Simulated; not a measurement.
**GaN (honeycomb monolayer): the gap up the ladder of methods**

Wanted: a ladder of band gaps for GaN (honeycomb monolayer), from density functionals to G0W0.

Program: an electronic-structure code. Level of theory: density functionals, hybrids and G0W0, plane waves, PAW. Results are calculated unless marked as measured.

## Step 1: Set-up

The cell holds 2 atoms: 1 Ga and 1 N. Cell: a = 3.212 Å, b = 3.212 Å, c = 23.200 Å, α = 90.0°, β = 90.0°, γ = 120.0°. Vacuum lies along c.

The structure was relaxed with PBE. The runs that relaxed it are not among those shown. The Coulomb interaction is cut off across the vacuum.

The logs state that the PAW files were generated under PBE.

## Step 2: PBE on the 9×9×1 mesh

Levels along a band path and on the mesh show where this functional puts the band edges.

This step: DFT, PBE, plane waves, PAW; PAW set soft_1.

File input.yaml:

```yaml
crystal:
  lattice:
    - [3.2121602344, 0.0, 0.0]
    - [-1.6060801172, 2.781812364, 0.0]
    - [0.0, 0.0, 23.2]
  atoms:
    - { symbol: Ga, position: [0.3333333333, 0.6666666667, 0.4999998985] }
    - { symbol: "N", position: [0.6666666667, 0.3333333333, 0.5000001015] }
  periodic: [true, true, false]
kpoints:
  mp_grid: { grid: [9, 9, 1] }
  band_path:
    path:
      - [0, 0, 0]
      - [0.5, 0, 0]
      - [0.3333333333333, 0.3333333333333, 0]
      - [0, 0, 0]
    npoints: 10
hamiltonian:
  xc: pbe
  pseudopotentials: { kind: paw, paw: { folder: soft_1 } }
scf:
  occupations: { method: fermi_dirac, width: 0.02 }
  n_extra_bands: 4
output:
  eigenvalues: true
  write_density: true
  write_potential: true
  elf: true
  volumetric_format: npy
```

Started as:

```
dft run input.yaml --threads 3 --pin off --max-ram 92160MiB --backend cuda --events-out ev --progress --plain --runs-dir out --devices 1 --max-vram 13GiB
```

Numbers of over 12 decimals in the logs are rounded to 6 here.

The program printed:

```text
Warning: the atoms were moved onto the symmetric positions of the space group found under crystal.symmetry.tolerance 1.0e-5 (fractional; no operation is sought that the atoms, as they stand in a round, miss by more than twice it, and no atom is moved by as much as it), and the run uses the moved positions. Before a round's move an operation carried an atom to 4.71e-6 Å from where it should land, the largest such dist [...]
scf.n_extra_bands = 4 over 9 filled bands (N_el = 18.0): the run solves 13 bands
GPUs: using 1 of 1 available (devices: 1).
Engine: dft, x86_64-unknown-linux-gnu
Pseudopotentials: kind: paw
Pseudopotential: Ga, paw, valence charge 13, recommended cutoff 420 eV (normal), soft_1/Ga.paw
Pseudopotential: N, paw, valence charge 5, recommended cutoff 420 eV (normal), soft_1/N.paw
Functional definition: PBE
  parameter kappa = 0.804
  parameter beta = 0.066725
  exchange = pbe_x(kappa = kappa, mu = beta*pi^2/3)
  correlation = pbe_c(beta = beta)
device memory: the entry about to start is reckoned to put 1.2 GiB on a device that reports 59.4 GiB free (of which the cap on the GPU budget leaves the run 13.0 GiB)
GPU FFT provider: cuFFT
GPU libraries: cuBLAS 13.8.2, cuFFT 12.4.0, cuSOLVER 12.3.4
Crystal: 2 atoms, lattice volume = 207.307 Å³
Basis set: ecut = 420 eV, 4085 PW (Γ)
Bands: 13, of which v1, the nominal top of the filled ones, is band 9 counted from 1 (8 counted from 0)
Symmetry: 12 space group operations
Space group: P-6m2 (ITA 187), of the structure as read, at distance tolerance 5.9e-5 Å
k-points: 12 of 81 (time reversal used)
Non-local potential: Ga, projectors of the file, l = 0: 2, l = 1: 2, l = 2: 3, l = 3: 1
Non-local potential: N, projectors of the file, l = 0: 2, l = 1: 2, l = 2: 1
PAW form: soft (Blöchl's): semilocal exchange-correlation on the pseudo side does not see the compensation charge
PAW one-centre angular grid: Ga, 590 points (default); XC on 64 Gauss nodes
PAW one-centre angular grid: N, 110 points (default); XC on 64 Gauss nodes
Initial density: superposition of atomic densities (neutral atoms: chi_scale 0, normalization atom)
Initial wavefunctions: pseudopotential atomic-orbital guess
GPU buffer pool allocated for 92160 grid points (all kernels)
GPU transforms: local potential and band sums: pruned to the plane-wave sphere, on 24×24×160
Functional: x = pbe(κ = 0.804, μ = 0.219515), c = pbe(β = 0.066725)
SCF iter   1: F=—  HF=-4170.024835 eV  |F-HF|=—  |Δ(HF+E_count)|=         —  Δρ=6.16e-2  dr2=1.02e1  ethr=3.10e-3  ⟨swp⟩=8.2  Hψ=1279  notcnv=0
preconditioner: auto → none  [insulator: Δε(μ)=4.308 eV  Ē_g=16.933 eV  σ=0.020 eV  W_gap=1.00  n_scr=12 (ndim 8)  ℏωp=10.9 eV  f_vac=0.785  D(μ)=0.00/eV (n_scr^D=0)  ε∞_Penn≈1.4]
SCF iter   2: F=—  HF=-4168.245075 eV  |F-HF|=—  |Δ(HF+E_count)|=    1.78e0  Δρ=4.73e-2  dr2=4.06e0  ethr=3.10e-3  ⟨swp⟩=4.1  Hψ=527  notcnv=0
SCF iter   3: F=—  HF=-4167.226079 eV  |F-HF|=—  |Δ(HF+E_count)|=    1.02e0  Δρ=9.77e-3  dr2=1.16e-1  ethr=3.10e-3  ⟨swp⟩=3.1  Hψ=455  notcnv=0
SCF iter   4: F=—  HF=-4167.227882 eV  |F-HF|=—  |Δ(HF+E_count)|=   1.80e-3  Δρ=3.92e-3  dr2=2.66e-2  ethr=6.46e-4  ⟨swp⟩=3.8  Hψ=465  notcnv=0
SCF iter   5: F=—  HF=-4167.213294 eV  |F-HF|=—  |Δ(HF+E_count)|=   1.46e-2  Δρ=1.34e-3  dr2=4.73e-3  ethr=1.48e-4  ⟨swp⟩=3.0  Hψ=354  notcnv=0
SCF iter   6: F=—  HF=-4167.212013 eV  |F-HF|=—  |Δ(HF+E_count)|=   1.28e-3  Δρ=6.99e-4  dr2=1.07e-3  ethr=2.63e-5  ⟨swp⟩=3.2  Hψ=274  notcnv=0
SCF iter   7: F=—  HF=-4167.211679 eV  |F-HF|=—  |Δ(HF+E_count)|=   3.34e-4  Δρ=4.34e-5  dr2=4.57e-6  ethr=5.92e-6  ⟨swp⟩=3.2  Hψ=299  notcnv=0
SCF iter   8: F=—  HF=-4167.211753 eV  |F-HF|=—  |Δ(HF+E_count)|=   7.42e-5  Δρ=1.43e-5  dr2=3.17e-7  ethr=2.54e-8  ⟨swp⟩=3.1  Hψ=330  notcnv=0
SCF iter   9: F=—  HF=-4167.211753 eV  |F-HF|=—  |Δ(HF+E_count)|=   4.23e-9  Δρ=1.12e-5  dr2=2.46e-7  ethr=5.56e-10  ⟨swp⟩=7.0  Hψ=911  notcnv=0
SCF iter  10: F=-4167.211753 eV  HF=-4167.211753 eV  |F-HF|=6.60e-8  |Δ(HF+E_count)|=   9.74e-8  Δρ=5.27e-6  dr2=5.30e-8  ethr=5.56e-10  ⟨swp⟩=1.1  Hψ=471  notcnv=0
SCF 1 converged in 10 iterations: F = -4167.211753 eV  dr2 = 5.30e-8
[...]
device memory: the entry about to start is reckoned to put 1.1 GiB on a device that reports 57.1 GiB free (of which the cap on the GPU budget leaves the run 13.0 GiB)
NSCF: frozen V_eff on 31 k-points, pencils in batches of 32, up to order 60
WARN: The output density's exchange-correlation potential varies sharply where the density is thin. Do not read a vacuum level from v_tot or v_xc, or from such a field of the output density. On a cell that repeats whose density bears no net charge and no dipole along the vacuum's axis use v_es (v_loc + v_h of the components); under efield.dipole_correction with no amplitude use v_es + v_field, which holds any externa [...]
SCF converged after 10 iterations
Free energy (F): -4167.211753 eV
Harris-Foulkes:  -4167.211753 eV  (|F-HF|=6.60e-8)
Internal energy: -4167.211753 eV  (E = F + TS)
E sigma→0 (E₀):  -4167.211753 eV
Fermi energy:    -4.209018 eV
--- Per-component energies (eV) ---
  E_band       = -269.324916
  E_kinetic    = 238.256525
  E_local      = -18785.979524  (includes V_loc(G=0)·N_el)
  E_nonlocal   = -55.988831
  E_hartree    = 9447.843911
  E_xc         = -121.207257
  E_vxc        = -129.227244  (∫ρ·V_xc dr)
  E_paw        = -2122.309526  (= ΣΔE_a)
  E_vpaw       = -432.075409  (= ΣTr[D̂ρ^β])
  E_aug_tail   = 0.000676  (compensation charges beyond the density's cutoff)
  E_ewald      = 7232.172273
  E_smearing   = -0.000000  (= −TS)
  E_closure    = 0.000000  (closes the sum)
  Σ components = -4167.211753   (vs F -4167.211753, Δ=0.00e0)
--- Band table (eV; the first three rows and the last of 12) ---
  k-point 0: bands = [... 5 lower, -17.7569, -7.8613, -5.5922, -5.5922, -3.1383, -0.5240 (-0.5277°), -0.1406, 0.6263]
  k-point 1: bands = [... 5 lower, -17.6896, -7.6681, -6.5984, -5.8362, -2.4210, -0.3594 (-0.3619°), 0.1634, 0.8193]
  k-point 2: bands = [... 5 lower, -17.4703, -8.3580, -7.1259, -6.4015, -1.3743, -0.0070 (-0.0074°), 0.9338, 1.3601]
  k-point 11: bands = [... 5 lower, -16.2240, -10.8420, -9.5338, -5.2937, -0.2255, 2.0874, 3.5797, 4.0465]
  ° read free of the cell's end (the report's vacuum.weakly_bound_levels)
```

Wall time 8.6 s (1 × NVIDIA H100 80GB HBM3 (shared by 6 runs) with 3 threads of AMD EPYC 7R13 (Zen 3), shared host); peak memory 0.93 GiB.

In the SCF lines HF is the Harris–Foulkes energy and dr2 the Hartree energy of the density residual, in eV; the loop may stop once dr2 is under the threshold and the program's other checks hold. Hψ counts applications of the Hamiltonian.

Numbers from this step:

* filled bands: 9
* gap: 2.155 eV
* valence top at: K
* conduction bottom at: Γ
* least direct gap: 2.454 eV
* cell height: 23.2 Å
* thickness between outer atoms: 1.78e-15 Å
* ionisation potential (top face): 5.294 eV
* electron affinity (top face): 3.138 eV

Over mesh and path the gap is 2.155 eV, from k = (0.333, 0.333, 0.000) to k = Γ. The least direct gap found is 2.454 eV, at k = Γ. The program's warnings for this run: structure snapped to symmetry; xc potential rough in thin density.

## Step 3: PBE+SOC on the 9×9×1 mesh

This run has two-component orbitals with spin-orbit coupling.

This step: DFT, PBE with spin-orbit coupling, plane waves, PAW; PAW set soft_1.

input.yaml, the sections that differ from step 2:

```yaml
hamiltonian:
  xc: pbe
  pseudopotentials: { kind: paw_fr, paw: { folder: soft_1 } }
scf:
  occupations: { method: fixed }
  n_extra_bands: 8
magnetization:
  noncollinear: true
  spin_orbit: true
output:
  eigenvalues: true
# crystal, kpoints: as in step 2
```

The program printed:

```text
[...]
GPUs: using 1 of 1 available (devices: 1).
[...]
non-collinear run that drives no moment, with spin-orbit: no starting moment large enough to seed its density (crystal.atoms[].spin), no starting occupations that ask for one, no magnetisation constraint and no magnetic field, so the semilocal B_xc is pinned to zero
[...]
GPU FFT provider: cuFFT
GPU libraries: cuBLAS 13.8.2, cuFFT 12.4.0, cuSOLVER 12.3.4
Crystal: 2 atoms, lattice volume = 207.307 Å³
Basis set: ecut = 420 eV, 4085 PW (Γ)
Bands: 26, of which v1, the nominal top of the filled ones, is band 18 counted from 1 (17 counted from 0)
Symmetry: 12 space group operations + 12 with time reversal
[...]
k-points: 12 of 81 (time reversal used)
Projection manifold: j_resolved (fully-relativistic pseudo-atomic orbitals)
[...]
GPU buffer pool allocated for 92160 grid points (all kernels)
[...]
Magnetization: |M| = 0.0000 μB,  M = (+0.0000, +0.0000, +0.0000) μB
Absolute magnetization: 0.0000 μB (∫|m|)
  site 0: m = (+0.0000, +0.0000, +0.0000) μB, |m| = 0.0000 μB  (R = 0.76 Å)
  site 1: m = (+0.0000, +0.0000, +0.0000) μB, |m| = 0.0000 μB  (R = 0.76 Å)
Free energy (F): -4167.292229 eV
[...]
Internal energy: -4167.292229 eV  (E = F + TS)
E sigma→0 (E₀):  -4167.292229 eV
Fermi energy:    -5.290498 eV
[...]
--- Band table (eV; the first three rows and the last of 12) ---
  k-point 0: bands = [... 14 lower, -5.5989, -5.5989, -5.5868, -5.5868, -3.1382, -3.1382, -0.5240 (-0.5277°), -0.5240 (-0.5277°), ... 4 higher]
  k-point 1: bands = [... 14 lower, -6.5989, -6.5989, -5.8368, -5.8368, -2.4211, -2.4211, -0.3595 (-0.3620°), -0.3595 (-0.3620°), ... 4 higher]
  k-point 2: bands = [... 14 lower, -7.1268, -7.1268, -6.4020, -6.4020, -1.3746, -1.3746, -0.0073 (-0.0077°), -0.0073 (-0.0077°), ... 4 higher]
  k-point 11: bands = [... 14 lower, -9.5665, -9.5038, -5.2975, -5.2905, -0.2281, -0.2269, 2.0830, 2.0915, ... 4 higher]
  ° read free of the cell's end (the report's vacuum.weakly_bound_levels)
[key lines of the parts left out:]
SCF converged after 8 iterations
```

Elapsed: 9.2 s, on 1 × NVIDIA H100 80GB HBM3 (shared by 6 runs) with 3 threads; peak memory 1 GiB.

Numbers from this step:

| Property | Result |
| --- | --- |
| filled bands | 18 |
| gap | 2.152 eV |
| valence top at | K |
| conduction bottom at | Γ |
| least direct gap | 2.449 eV |
| cell height | 23.2 Å |
| thickness between outer atoms | 1.78e-15 Å |
| ionisation potential (top face) | 5.290 eV |
| electron affinity (top face) | 3.138 eV |

Over mesh and path the gap is 2.152 eV, from k = (0.333, 0.333, 0.000) to k = Γ. The least direct gap found is 2.449 eV, at k = Γ. PBE+SOC against PBE: 2.152 − 2.155 = −0.003 eV, with the same mesh, set of files (read in its fully relativistic form for the spin-orbit run) and cutoff, and both edges at the same k points. The program's warnings for this run: structure snapped to symmetry.

## Step 4: r2SCAN on the 9×9×1 mesh

r2SCAN is a meta-GGA: it depends on the kinetic-energy density as well as on the density and its gradient.

This step: DFT, r2SCAN, plane waves, PAW; PAW set soft_1.

input.yaml, the sections that differ from step 3:

```yaml
kpoints:
  mp_grid: { grid: [9, 9, 1] }
  band_path:
    path: [[0.0, 0.0, 0.0], [0.5, 0.0, 0.0], [0.3333333333, 0.3333333333, 0.0]]
    npoints: 1
hamiltonian:
  xc: r2scan
  pseudopotentials: { kind: paw, paw: { folder: soft_1 } }
scf:
  occupations: { method: fixed }
  n_extra_bands: 4
# crystal, output: as in step 3
# magnetization: removed
```

The program printed:

```text
[...]
GPUs: using 1 of 1 available (devices: 1).
[...]
GPU FFT provider: cuFFT
GPU libraries: cuBLAS 13.8.2, cuFFT 12.4.0, cuSOLVER 12.3.4
Crystal: 2 atoms, lattice volume = 207.307 Å³
Basis set: ecut = 500 eV, 5251 PW (Γ), exchange–correlation on 96×96×720 points (64 copies of the dense FFT grid, shifted against one another)
[...]
k-point 0: bands = [... 5 lower, -18.3956, -8.1607, -5.7815, -5.7815, -2.9552, -0.2359 (-0.2474°), 0.1047, 0.7448]
  k-point 1: bands = [... 5 lower, -18.3315, -7.9613, -6.7901, -6.0330, -2.2357, -0.0641 (-0.0717°), 0.3956, 0.9368]
  k-point 2: bands = [... 5 lower, -18.1257, -8.5933, -7.4030, -6.6167, -1.1475, 0.3021 (0.3011°), 1.1602, 1.4841]
  k-point 11: bands = [... 5 lower, -16.9558, -11.0878, -9.8332, -5.5354, 0.0470, 2.5048, 3.8577, 4.4527]
  ° read free of the cell's end (the report's vacuum.weakly_bound_levels)
[key lines of the parts left out:]
SCF converged after 8 iterations
Free energy (F): -4175.466921 eV
Fermi energy:    -5.535438 eV
```

Wall time 10 s (1 × NVIDIA H100 80GB HBM3 (shared by 6 runs) with 3 threads); peak memory 1.2 GiB.

Numbers from this step:

- gap: 2.580 eV
- valence top at: K
- conduction bottom at: Γ
- least direct gap: 2.826 eV
- ionisation potential (top face): 5.535 eV
- electron affinity (top face): 2.955 eV

Over mesh and listed points the gap is 2.580 eV, from k = (0.333, 0.333, 0.000) to k = Γ. The least direct gap found is 2.826 eV, at k = Γ. r2SCAN against PBE: 2.580 − 2.155 = +0.425 eV. The runs also differ in plane-wave cutoff (420 eV and 500 eV), so how much of this comes from the functional alone is not known. The program's warnings for this run: structure snapped to symmetry.

## Step 5: HSE06 on the 9×9×1 mesh

HSE06 mixes in a quarter of exact exchange at short range.

This step: DFT, HSE06, plane waves, PAW; PAW set soft_1.

input.yaml: that of step 4 with these lines changed.

```diff
@@ -15,3 +15,3 @@
 hamiltonian:
-  xc: r2scan
+  xc: hse06
   pseudopotentials: { kind: paw, paw: { folder: soft_1 } }
@@ -20,2 +20,3 @@
   n_extra_bands: 4
+  convergence: { dr2_threshold: 1.0e-10 }
 output:
```

The program printed:

```text
[...]
GPUs: using 1 of 1 available (devices: 1).
[...]
davidson cushion auto → on  (no smearing: the cushion is to keep the highest requested band from converging to the state above it; pin scf.eigensolver.cushion to override)
[...]
GPU FFT provider: cuFFT
GPU libraries: cuBLAS 13.8.2, cuFFT 12.4.0, cuSOLVER 12.3.4
Crystal: 2 atoms, lattice volume = 207.307 Å³
Basis set: ecut = 420 eV, 4085 PW (Γ)
[...]
--- Band table (eV; the first three rows and the last of 12) ---
  k-point 0: bands = [... 5 lower, -20.2414, -8.7299, -6.2517, -6.2517, -2.5974, -0.3359, 0.0297, 0.7274]
  k-point 1: bands = [... 5 lower, -20.1493, -8.5214, -7.2664, -6.5108, -1.9336, -0.1455, 0.3402, 0.9293]
  k-point 2: bands = [... 5 lower, -19.8571, -9.1673, -7.9376, -7.1120, -0.8714, 0.3230, 1.1311, 1.4908]
  k-point 11: bands = [... 5 lower, -18.4617, -11.7834, -10.4642, -6.0041, 0.4018, 3.0493, 3.9542, 4.6707]
  the weakly bound empty levels are not read free of the cell's end (exact_exchange)
[key lines of the parts left out:]
Free energy (F): -4167.594162 eV
Fermi energy:    -6.004127 eV
```

Wall time 17 s (1 × NVIDIA H100 80GB HBM3 (shared by 6 runs) with 3 threads); peak memory 1.4 GiB.

Numbers from this step:

* gap: 3.407 eV
* valence top at: K
* conduction bottom at: Γ
* least direct gap: 3.654 eV
* ionisation potential (top face): 6.004 eV
* electron affinity (top face): 2.597 eV
* exact-exchange fraction: 0.25

Over mesh and listed points the gap is 3.407 eV, from k = (0.333, 0.333, 0.000) to k = Γ. The least direct gap found is 3.654 eV, at k = Γ. HSE06 against PBE: 3.407 − 2.155 = +1.252 eV, with the same mesh, files and cutoff, and both edges at the same k points. The program's warnings for this run: structure snapped to symmetry.

## Step 6: PBE0 on the 9×9×1 mesh

PBE0 mixes in a quarter of exact exchange at all distances.

This step: DFT, PBE0, plane waves, PAW; PAW set soft_1.

input.yaml: that of step 5 with these lines changed.

```diff
@@ -15,3 +15,3 @@
 hamiltonian:
-  xc: hse06
+  xc: pbe0
   pseudopotentials: { kind: paw, paw: { folder: soft_1 } }
@@ -20,3 +20,2 @@
   n_extra_bands: 4
-  convergence: { dr2_threshold: 1.0e-10 }
 output:
```

The program printed:

```text
[...]
GPUs: using 1 of 1 available (devices: 1).
[...]
GPU FFT provider: cuFFT
GPU libraries: cuBLAS 13.8.2, cuFFT 12.4.0, cuSOLVER 12.3.4
Crystal: 2 atoms, lattice volume = 207.307 Å³
Basis set: ecut = 420 eV, 4085 PW (Γ)
Bands: 13, of which v1, the nominal top of the filled ones, is band 9 counted from 1 (8 counted from 0)
Symmetry: 12 space group operations
[...]
k-points: 12 of 81 (time reversal used)
[...]
--- Band table (eV; the first three rows and the last of 12) ---
  k-point 0: bands = [... 5 lower, -20.6616, -9.1544, -6.6254, -6.6254, -2.2697, -0.1251, 0.1611, 0.8300]
  k-point 1: bands = [... 5 lower, -20.5696, -8.9447, -7.6550, -6.8892, -1.5968, 0.0777, 0.4600, 1.0307]
  k-point 2: bands = [... 5 lower, -20.2775, -9.5785, -8.3564, -7.4986, -0.5275, 0.5983, 1.2425, 1.5848]
  k-point 11: bands = [... 5 lower, -18.8777, -12.2108, -10.8829, -6.3962, 0.7572, 3.4318, 4.3046, 5.0257]
  the weakly bound empty levels are not read free of the cell's end (exact_exchange)
[key lines of the parts left out:]
Free energy (F): -4167.692188 eV
Fermi energy:    -6.396237 eV
```

Wall time 20 s (1 × NVIDIA H100 80GB HBM3 (shared by 6 runs) with 3 threads); peak memory 1.4 GiB; 19 s of CPU time.

This step gave:

```yaml
gap: 4.127 eV
valence_top_at: K
conduction_bottom_at: Γ
least_direct_gap: 4.356 eV
ionisation_potential_top_face: 6.396 eV
electron_affinity_top_face: 2.270 eV
exact_exchange_fraction: 0.25
```

Over mesh and listed points the gap is 4.127 eV, from k = (0.333, 0.333, 0.000) to k = Γ. The least direct gap found is 4.356 eV, at k = Γ. PBE0 against HSE06: 4.127 − 3.407 = +0.720 eV, with the same mesh, files and cutoff, and both edges at the same k points. The program's warnings for this run: structure snapped to symmetry.

[end of part 1 of 2]

[Paths, hosts, dates, memory and timing lines, banners, echoed tables and standing remarks are left out of the program output.]

[Logs are printed without paths, hosts, clocks, repeated set-up lines and the standing remarks that a program may print on its own settings, such as how far it seeks lower states.]

[Runs of the session that timed out or met a known fault of the program may be left out.]

[Cells called generated may have been cut or substituted from an entry of the Crystallography Open Database or the Materials Project.]

[Hosts, paths, dates, database ids (printed as entryN), source tags and the programs' standing remarks are cut or masked in the printed files.]
